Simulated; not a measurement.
# A GaN/AlN heterostructure: alignment and tunnelling, part 4 of 4

Wanted: offsets, T(E) and decay with thickness for GaN/AlN. The lead is GaN wurtzite(0001) and the layer set into it AlN wurtzite(0001), on a common net of side 3.175 Å (-1.4 % and +1.4 % against typed lattice constants near PBE's). Layer spacings come from each crystal relaxed along the normal on that net, and the joins take bond lengths estimated from both crystals. The first steps treat the bulk crystals alone. r2SCAN has lattice constants of its own, so the true strain differs.

r2SCAN DFT, plane waves, PAW files (the session's first sound run).

So far. Step 9 (Band offsets): The valence offset is -0.79 eV. The program warns that the averaged potential varies by up to 0.69 eV inside a window, over its limit of 0.03 eV, so these middles are not quite bulk-like. The climbs have opposite signs, a built-in field, so the offset depends on where the windows lie.

**12. T(E) with relaxed joins**

This step: r2SCAN DFT, plane waves, PAW files; ballistic transmission by layer matching, the first crystal as both leads.

T(E) again on the relaxed positions.

Contents of input.yaml:

```yaml
crystal:
  lattice:
    - [3.175, 0.0, 0.0]
    - [-1.5875, 2.749630657, 0.0]
    - [0.0, 0.0, 35.5042702469]
  atoms:
    - { symbol: "N", position: [0.3333333333, 0.6666666667, 0.0002166498] }
    - { symbol: Ga, position: [0.6666666667, 0.3333333333, 0.0182687196] }
    - { symbol: "N", position: [0.6666666667, 0.3333333333, 0.0733707858] }
    - { symbol: Ga, position: [0.3333333333, 0.6666666667, 0.091096088] }
    - { symbol: "N", position: [0.3333333333, 0.6666666667, 0.146173522] }
    - { symbol: Ga, position: [0.6666666667, 0.3333333333, 0.1642765792] }
    - { symbol: "N", position: [0.6666666667, 0.3333333333, 0.219260283] }
    - { symbol: Ga, position: [0.3333333333, 0.6666666667, 0.2373633402] }
    - { symbol: "N", position: [0.3333333333, 0.6666666667, 0.292347044] }
    - { symbol: Ga, position: [0.6666666667, 0.3333333333, 0.3104501012] }
    - { symbol: "N", position: [0.6666666667, 0.3333333333, 0.365433805] }
    - { symbol: Ga, position: [0.3333333333, 0.6666666667, 0.3835368622] }
    - { symbol: "N", position: [0.3333333333, 0.6666666667, 0.4386405029] }
    - { symbol: Ga, position: [0.6666666667, 0.3333333333, 0.4563637032] }
    - { symbol: "N", position: [0.6666666667, 0.3333333333, 0.5114838778] }
    - { symbol: Ga, position: [0.3333333333, 0.6666666667, 0.5293088097] }
    - { symbol: "N", position: [0.3333333333, 0.6666666667, 0.584571711] }
    - { symbol: Al, position: [0.6666666667, 0.3333333333, 0.6003706965] }
    - { symbol: "N", position: [0.6666666667, 0.3333333333, 0.6536352814] }
    - { symbol: Al, position: [0.3333333333, 0.6666666667, 0.6697259382] }
    - { symbol: "N", position: [0.3333333333, 0.6666666667, 0.7229522047] }
    - { symbol: Al, position: [0.6666666667, 0.3333333333, 0.7390348504] }
    - { symbol: "N", position: [0.6666666667, 0.3333333333, 0.7922611691] }
    - { symbol: Al, position: [0.3333333333, 0.6666666667, 0.8083468046] }
    - { symbol: "N", position: [0.3333333333, 0.6666666667, 0.8615731625] }
    - { symbol: Al, position: [0.6666666667, 0.3333333333, 0.8776628896] }
    - { symbol: "N", position: [0.6666666667, 0.3333333333, 0.9308940897] }
    - { symbol: Al, position: [0.3333333333, 0.6666666667, 0.9469310058] }
kpoints:
  mp_grid: { grid: [12, 12, 1] }
scf:
  occupations: { method: fixed }
  max_iter: 120
hamiltonian:
  xc: r2scan
output:
  eigenvalues: true
  transmission:
    leads: [[6, 10]]
    kpoints: [[0.0, 0.0]]
    e_range: [-1.5, 4.4]
    de: 0.07
  write_potential: true
  write_density: true
  volumetric_format: npy
checkpoint:
  write: relaxed.run
  compress: false
  write_wavefunctions: false
```

On the command line:

```sh
$ dft run input.yaml --threads 4 --pin off --max-ram 16384MiB --backend cpu --events-out ev --progress --plain --runs-dir out
```

Numbers of over 12 decimals in the logs are rounded to 6 here.

Log:

```text
[...]
Crystal: 28 atoms, lattice volume = 309.955 Å³
Basis set: ecut = 500 eV, 7803 PW (Γ), exchange–correlation on 96×96×1080 points (64 copies of the dense FFT grid, shifted against one another)
Bands: 124, of which v1, the nominal top of the filled ones, is band 96 counted from 1 (95 counted from 0)
Symmetry: 6 space group operations
[...]
k-points: 19 of 144 (time reversal used)
[...]
SCF iter   1: F=—  HF=-38981.133496 eV  |F-HF|=—  |Δ(HF+E_count)|=         —  Δρ=1.05e-2  dr2=1.89e-1  dr2_τ=1.64e0  ethr=1.77e-3  ⟨swp⟩=4.5  Hψ=8463  notcnv=0  defer=480
[...]
SCF iter   8: F=-38981.787917 eV  HF=-38981.787917 eV  |F-HF|=1.39e-8  |Δ(HF+E_count)|=   8.16e-9  Δρ=3.63e-6  dr2=3.91e-8  dr2_τ=3.96e-9  ethr=5.21e-11  ⟨swp⟩=14.2  Hψ=12436  notcnv=0
SCF 1 converged in 8 iterations: F = -38981.787917 eV  dr2 = 3.91e-8
[...]
transmission: 7 of 48 steps passed
transmission: 15 of 48 steps passed
[...]
transmission: 48 of 48 steps passed
SCF converged after 8 iterations
Free energy (F): -38981.787917 eV
[...]
Internal energy: -38981.787917 eV  (E = F + TS)
E sigma→0 (E₀):  -38981.787917 eV
Fermi energy:    8.894431 eV
[...]
--- Band table (eV; the first three rows and the last of 19) ---
  k-point 0: bands = [... 92 lower, 8.6214, 8.6214, 8.8944, 8.8944, 11.0785, 11.7932, 12.3249, 12.9003, ... 24 higher]
  k-point 1: bands = [... 92 lower, 8.5279, 8.5347, 8.5816, 8.8205, 11.5530, 12.1913, 12.6931, 13.2246, ... 24 higher]
  k-point 2: bands = [... 92 lower, 8.1324, 8.3038, 8.4160, 8.6137, 12.4078, 12.9310, 13.3696, 13.8109, ... 24 higher]
  k-point 18: bands = [... 92 lower, 6.9880, 7.0192, 7.3859, 7.4396, 13.8284, 14.2309, 14.4438, 15.0193, ... 24 higher]
--- Transmission ---
  basis      : 91 plane waves across, 48 finite elements along
  points     : 1, as listed
[...]
channels       : 0.000000e0 a spin
[...]
slowest decay  : 0.1527 /Å at (0.0000, 0.0000)
  junction   : crystal 0 to crystal 0, 14.27 to 44.59 Å
    transmission   : 0.000000e0 a spin
[...]
```

The job ended after 57 s (4 threads of Arm Neoverse V1, shared host; peak memory 2 GiB; 3.8 min of CPU time).

The run converged, but its result is set aside: the leads' potential steps by 379 meV from one period to the next, far too much for a lead.

**13. Band offsets on the relaxed joins**

This step: Band offsets by the line-up of averaged potentials, r2SCAN DFT, plane waves, PAW files.

The spacings at the joins set the interface dipole, so the alignment is repeated on the relaxed stack.

Contents of align.yaml:

```yaml
offset:
  left: { bulk: { run: GaN.run }, window: [5.616, 12.53], period: 5.1898 }
  right: { bulk: { run: AlN.run }, window: [24.433, 29.354], period: 4.915 }
  interface: { run: relaxed.run, axis: 3 }
```

On the command line:

```sh
$ dft align-bands align.yaml -- --threads 4 --pin off
```

Log:

```text
valence offset -0.553 eV, conduction offset +1.497 eV (right less left)
[...]
line-up +0.1289 eV
[...]
```

Wall time 0.33 s (4 threads).

Numbers from this step:

* valence-band offset: -0.5526 eV
* conduction-band offset: 1.497 eV
* line-up of the mean potentials: 0.1289 eV
* climb of the potential across the left window: -0.4847 eV
* climb of the potential across the right window: 0.3803 eV

The valence offset is -0.55 eV. The program warns that the averaged potential varies by up to 0.48 eV inside a window, over its limit of 0.03 eV, so these middles are not quite bulk-like. The climbs have opposite signs, a built-in field, so the offset depends on where the windows lie. By hand: the valence edge lies +4.222 eV from the mean potential in the first crystal and +3.541 eV in the second, and the means differ by +0.129 eV across the join, so the offset is (+3.541) − (+4.222) + (+0.129) = -0.553 eV.

**14. The same cell, other settings**

This step: r2SCAN DFT, plane waves, PAW files; ballistic transmission by layer matching, the first crystal as both leads; changed: scf.occupations = null.

System of this step: GaN (16) / AlN (4). The cell holds 20 atoms: 10 N, 8 Ga and 2 Al. Its edges and angles: a = 3.175 Å, b = 3.175 Å, c = 25.674 Å, α = 90.0°, β = 90.0°, γ = 120.0°. Regions: 0: GaN, 16 atoms (8 N and 8 Ga); 1: AlN, 4 atoms (2 N and 2 Al). The structure's axis is c.

This run repeats an earlier one, its twin (the barrier run, GaN 16 / AlN 4), with one setting changed (scf.occupations.method; files written aside). The setting was drawn as a possible misstep, on purpose. Where the input is shown as a difference, that is against the step before, not the twin.

Contents of input.yaml:

```yaml
crystal:
  lattice:
    - [3.175, 0.0, 0.0]
    - [-1.5875, 2.749630657, 0.0]
    - [0.0, 0.0, 25.6741813567]
  atoms:
    - { symbol: "N", position: [0.3333333333, 0.6666666667, 0.0] }
    - { symbol: Ga, position: [0.6666666667, 0.3333333333, 0.0250343264] }
    - { symbol: "N", position: [0.6666666667, 0.3333333333, 0.1010701014] }
    - { symbol: Ga, position: [0.3333333333, 0.6666666667, 0.1261044278] }
    - { symbol: "N", position: [0.3333333333, 0.6666666667, 0.2021402029] }
    - { symbol: Ga, position: [0.6666666667, 0.3333333333, 0.2271745293] }
    - { symbol: "N", position: [0.6666666667, 0.3333333333, 0.3032103043] }
    - { symbol: Ga, position: [0.3333333333, 0.6666666667, 0.3282446307] }
    - { symbol: "N", position: [0.3333333333, 0.6666666667, 0.4042804057] }
    - { symbol: Ga, position: [0.6666666667, 0.3333333333, 0.4293147321] }
    - { symbol: "N", position: [0.6666666667, 0.3333333333, 0.5053505072] }
    - { symbol: Ga, position: [0.3333333333, 0.6666666667, 0.5303848336] }
    - { symbol: "N", position: [0.3333333333, 0.6666666667, 0.6064206086] }
    - { symbol: Ga, position: [0.6666666667, 0.3333333333, 0.631454935] }
    - { symbol: "N", position: [0.6666666667, 0.3333333333, 0.70749071] }
    - { symbol: Ga, position: [0.3333333333, 0.6666666667, 0.7325250364] }
    - { symbol: "N", position: [0.3333333333, 0.6666666667, 0.8078385398] }
    - { symbol: Al, position: [0.6666666667, 0.3333333333, 0.8293563987] }
    - { symbol: "N", position: [0.6666666667, 0.3333333333, 0.9035581341] }
    - { symbol: Al, position: [0.3333333333, 0.6666666667, 0.925075993] }
kpoints:
  mp_grid: { grid: [12, 12, 1] }
scf:
  max_iter: 120
hamiltonian:
  xc: r2scan
output:
  eigenvalues: true
  transmission:
    leads: [[6, 10]]
    kpoints: [[0.0, 0.0]]
    e_range: [-1.5, 4.4]
    de: 0.07
  write_potential: true
  write_density: true
  volumetric_format: npy
```

On the command line:

```sh
$ dft run input.yaml --threads 4 --pin off --max-ram 16384MiB --backend cpu --events-out ev --progress --plain --runs-dir out
```

Log:

```text
Error: YAML parse error: `scf.occupations.method` is required: fixed only where the cell keeps a band gap throughout the run, explicit beside scf.occupations.values (under evaluate: without them), else a smearing such as fermi_dirac (scf.occupations.width is optional; its entry in the input reference gives the default)
```

Wall time 0.02 s (4 threads); peak memory 0.023 GiB.

The input was rejected at the start.

The program's message: “Error: YAML parse error: `scf.occupations.method` is required: fixed only where the cell keeps a band gap throughout the run, explicit beside scf.occupations.values (under evaluate: without them), els …”

The change that led to it: scf.occupations = null.

**15. A check of the settings**

This step: r2SCAN DFT, plane waves, PAW files; ballistic transmission by layer matching, the first crystal as both leads; changed: kpoints.mp_grid.grid = [18, 18, 1].

This run repeats an earlier one, its twin (the barrier run, GaN 16 / AlN 4), with one setting changed (kpoints.mp_grid.grid; files written aside). It is meant to test whether the SCF mesh is converged. Where the input is shown as a difference, that is against the step before, not the twin.

Edit input.yaml of step 14 so:

```diff
@@ -27,4 +27,5 @@
 kpoints:
-  mp_grid: { grid: [12, 12, 1] }
+  mp_grid: { grid: [18, 18, 1] }
 scf:
+  occupations: { method: fixed }
   max_iter: 120
```

Log:

```text
[...]
Crystal: 20 atoms, lattice volume = 224.138 Å³
Basis set: ecut = 500 eV, 5643 PW (Γ), exchange–correlation on 96×96×768 points (64 copies of the dense FFT grid, shifted against one another)
Bands: 100, of which v1, the nominal top of the filled ones, is band 80 counted from 1 (79 counted from 0)
Symmetry: 6 space group operations
[...]
k-points: 37 of 324 (time reversal used)
[...]
SCF iter   1: F=—  HF=-35267.577808 eV  |F-HF|=—  |Δ(HF+E_count)|=         —  Δρ=1.16e-2  dr2=1.54e-1  dr2_τ=1.06e0  ethr=1.77e-3  ⟨swp⟩=4.6  Hψ=12735  notcnv=0  defer=624
[...]
SCF iter   8: F=-35267.959941 eV  HF=-35267.959941 eV  |F-HF|=2.70e-8  |Δ(HF+E_count)|=   1.06e-7  Δρ=4.76e-6  dr2=5.33e-8  dr2_τ=4.46e-9  ethr=6.25e-11  ⟨swp⟩=12.6  Hψ=16996  notcnv=0
SCF 1 converged in 8 iterations: F = -35267.959941 eV  dr2 = 5.33e-8
[...]
transmission: 7 of 35 steps passed
transmission: 15 of 35 steps passed
[...]
transmission: 35 of 35 steps passed
SCF converged after 8 iterations
Free energy (F): -35267.959941 eV
[...]
Internal energy: -35267.959941 eV  (E = F + TS)
E sigma→0 (E₀):  -35267.959941 eV
Fermi energy:    9.330079 eV
[...]
--- Band table (eV; the first three rows and the last of 37) ---
  k-point 0: bands = [... 76 lower, 9.0872, 9.0872, 9.3301, 9.3301, 11.6377, 12.4390, 12.7794, 13.6268, ... 16 higher]
  k-point 1: bands = [... 76 lower, 9.0499, 9.0584, 9.1241, 9.2971, 11.8908, 12.6144, 12.9536, 13.7862, ... 16 higher]
  k-point 2: bands = [... 76 lower, 8.7548, 8.9425, 8.9810, 9.2004, 12.4392, 13.0271, 13.3696, 14.1499, ... 16 higher]
  k-point 36: bands = [... 76 lower, 7.3423, 7.3649, 7.6721, 7.6902, 14.5352, 15.0731, 15.2391, 16.0678, ... 16 higher]
--- Transmission ---
  basis      : 91 plane waves across, 35 finite elements along
  points     : 1, as listed
[...]
channels       : 0.000000e0 a spin
[...]
slowest decay  : 0.1575 /Å at (0.0000, 0.0000)
  junction   : crystal 0 to crystal 0, 11.68 to 32.16 Å
    transmission   : 0.000000e0 a spin
[...]
```

Elapsed: 56 s, on 4 threads; peak memory 1.6 GiB; 3.7 min of CPU time.

The run converged, but its result is set aside: the leads' potential steps by 227 meV from one period to the next, far too much for a lead.

**16. Outcome**

```yaml
valence_band_offset_barrier_less_lead: -0.794 eV
conduction_band_offset_barrier_less_lead: 1.26 eV
valence_band_offset_relaxed_joins: -0.553 eV
conduction_band_offset_relaxed_joins: 1.50 eV
```

In words: On joins as laid the valence offset is -0.79 eV and the conduction offset +1.26 eV. The second crystal's gap straddles the lead's (type I), so it is a barrier for electrons and for holes. The averaged potential climbs by up to 0.69 eV across a window, a built-in field, so the offset depends on where it is read. The offsets join the lowest edges, whatever their valley, so carriers of one wavevector can meet a higher barrier. On relaxed joins the offsets are -0.55 and +1.50 eV, of the same type. r2SCAN still narrows gaps, if less than LDA and GGA do, and that error enters the offsets. The transmission is the mean over the listed wavevectors alone, without spin-orbit coupling.

[Logs are printed without paths, hosts, clocks, repeated set-up lines and the standing remarks that a program may print on its own settings, such as how far it seeks lower states.]

[Hosts, paths, dates, database ids (printed as entryN), source tags and the programs' standing remarks are cut or masked in the printed files.]
